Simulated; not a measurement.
**What do other settings change for bare NaCl nanocube (64 atoms)?**

The cell holds 64 atoms: 32 Cl and 32 Na. Cell: a = 18.460 Å, b = 18.460 Å, c = 18.460 Å, α = 90.0°, β = 90.0°, γ = 90.0°. It derives from NaCl (rock-salt). Block of 4 x 4 x 4 atoms cut along {100} from rock-salt NaCl (a = 5.64 Å), 10 Å of vacuum; minimised with a classical potential. Vacuum lies along a, b and c.

Geometry: as built.

Reference run: Kohn-Sham DFT, PBE, PAW (set soft_2), plane waves, cutoff 420 eV, Γ point, fixed occupations.

| Property | Result |
| --- | --- |
| r.m.s. force component | 0.1483 eV/Å |
| gap (highest filled to lowest empty level) | 4.511 eV |
| SCF cycles | 7 |
| time | 49 s on 8 threads of Intel Xeon Platinum 8259CL at 2.50GHz (Skylake/Cascade Lake), shared host |

**Question.** The same geometry is run again with each of these changes. How far do the results move, and how long does each run take?
- functional RPBE
- cutoff 500 eV
- dispersion D4
- support functions low
- cutoff 200 eV
- support functions medium
- spin polarised
- functional BLYP

Differences are against the plane-wave reference (Kohn-Sham DFT, PBE, PAW (set soft_2), plane waves), whose r.m.s. force component is 0.148 eV/Å. Energies are set beside the reference only for runs with its functional, potentials and electron count. Times are for 8 threads of Intel Xeon Platinum 8259CL at 2.50GHz (Skylake/Cascade Lake), shared host. The reference's time includes grids, which some other runs skip.

```tsv
run	Δ force, r.m.s. (meV/Å)	share of r.m.s. force (%)	Δ energy (meV/atom)	Δ gap (eV)	cycles	time	host memory (GiB)
reference	-	-	-	-	7	49 s	5.7
functional RPBE	65.6	44.2	-	-0.0042	7	47 s	5.7
cutoff 500 eV	0.065	0.0435	-0.278	2.0e-4	7	50 s	7.0
dispersion D4	21.4	14.4	-	0	7	40 s	5.7
support functions low	0.304	0.205	-0.420	5.0e-4	10	2.3 min	6.7
cutoff 200 eV	14.0	9.44	1637	-0.0453	9	19 s	2.2
support functions medium	0.299	0.202	-0.420	5.0e-4	11	2.8 min	7.0
spin polarised §	0.027	0.0185	0	0	9	3.1 min	9.1
functional BLYP	31.4	21.2	-	-0.0828	7	36 s	5.7
```

§ No starting moments were typed, so this run doesn't test for magnetism.

Among the changes of functional, dispersion, potentials or spin set against this reference that can be judged, functional RPBE moves the forces most, by 66 meV/Å r.m.s. (44 %). Left aside, for changing more than the model or being in doubt: spin polarised (0.027 meV/Å). Among numerical settings the force difference runs from 0.065 meV/Å (cutoff 500 eV) to 14 meV/Å (cutoff 200 eV). At 64 atoms the fastest of the runs at a preset level, support functions low, takes roughly 2.8 times the time of plane waves (whose run also made extra analyses, so the like-for-like ratio is larger), in 10 SCF cycles against 7. Differences between support functions and plane waves include what basis error the plane-wave run still has. 

[Logs are printed without paths, hosts, clocks, repeated set-up lines and the standing remarks that a program may print on its own settings, such as how far it seeks lower states.]

[Hosts, paths, dates, database ids (printed as entryN), source tags and the programs' standing remarks are cut or masked in the printed files.]
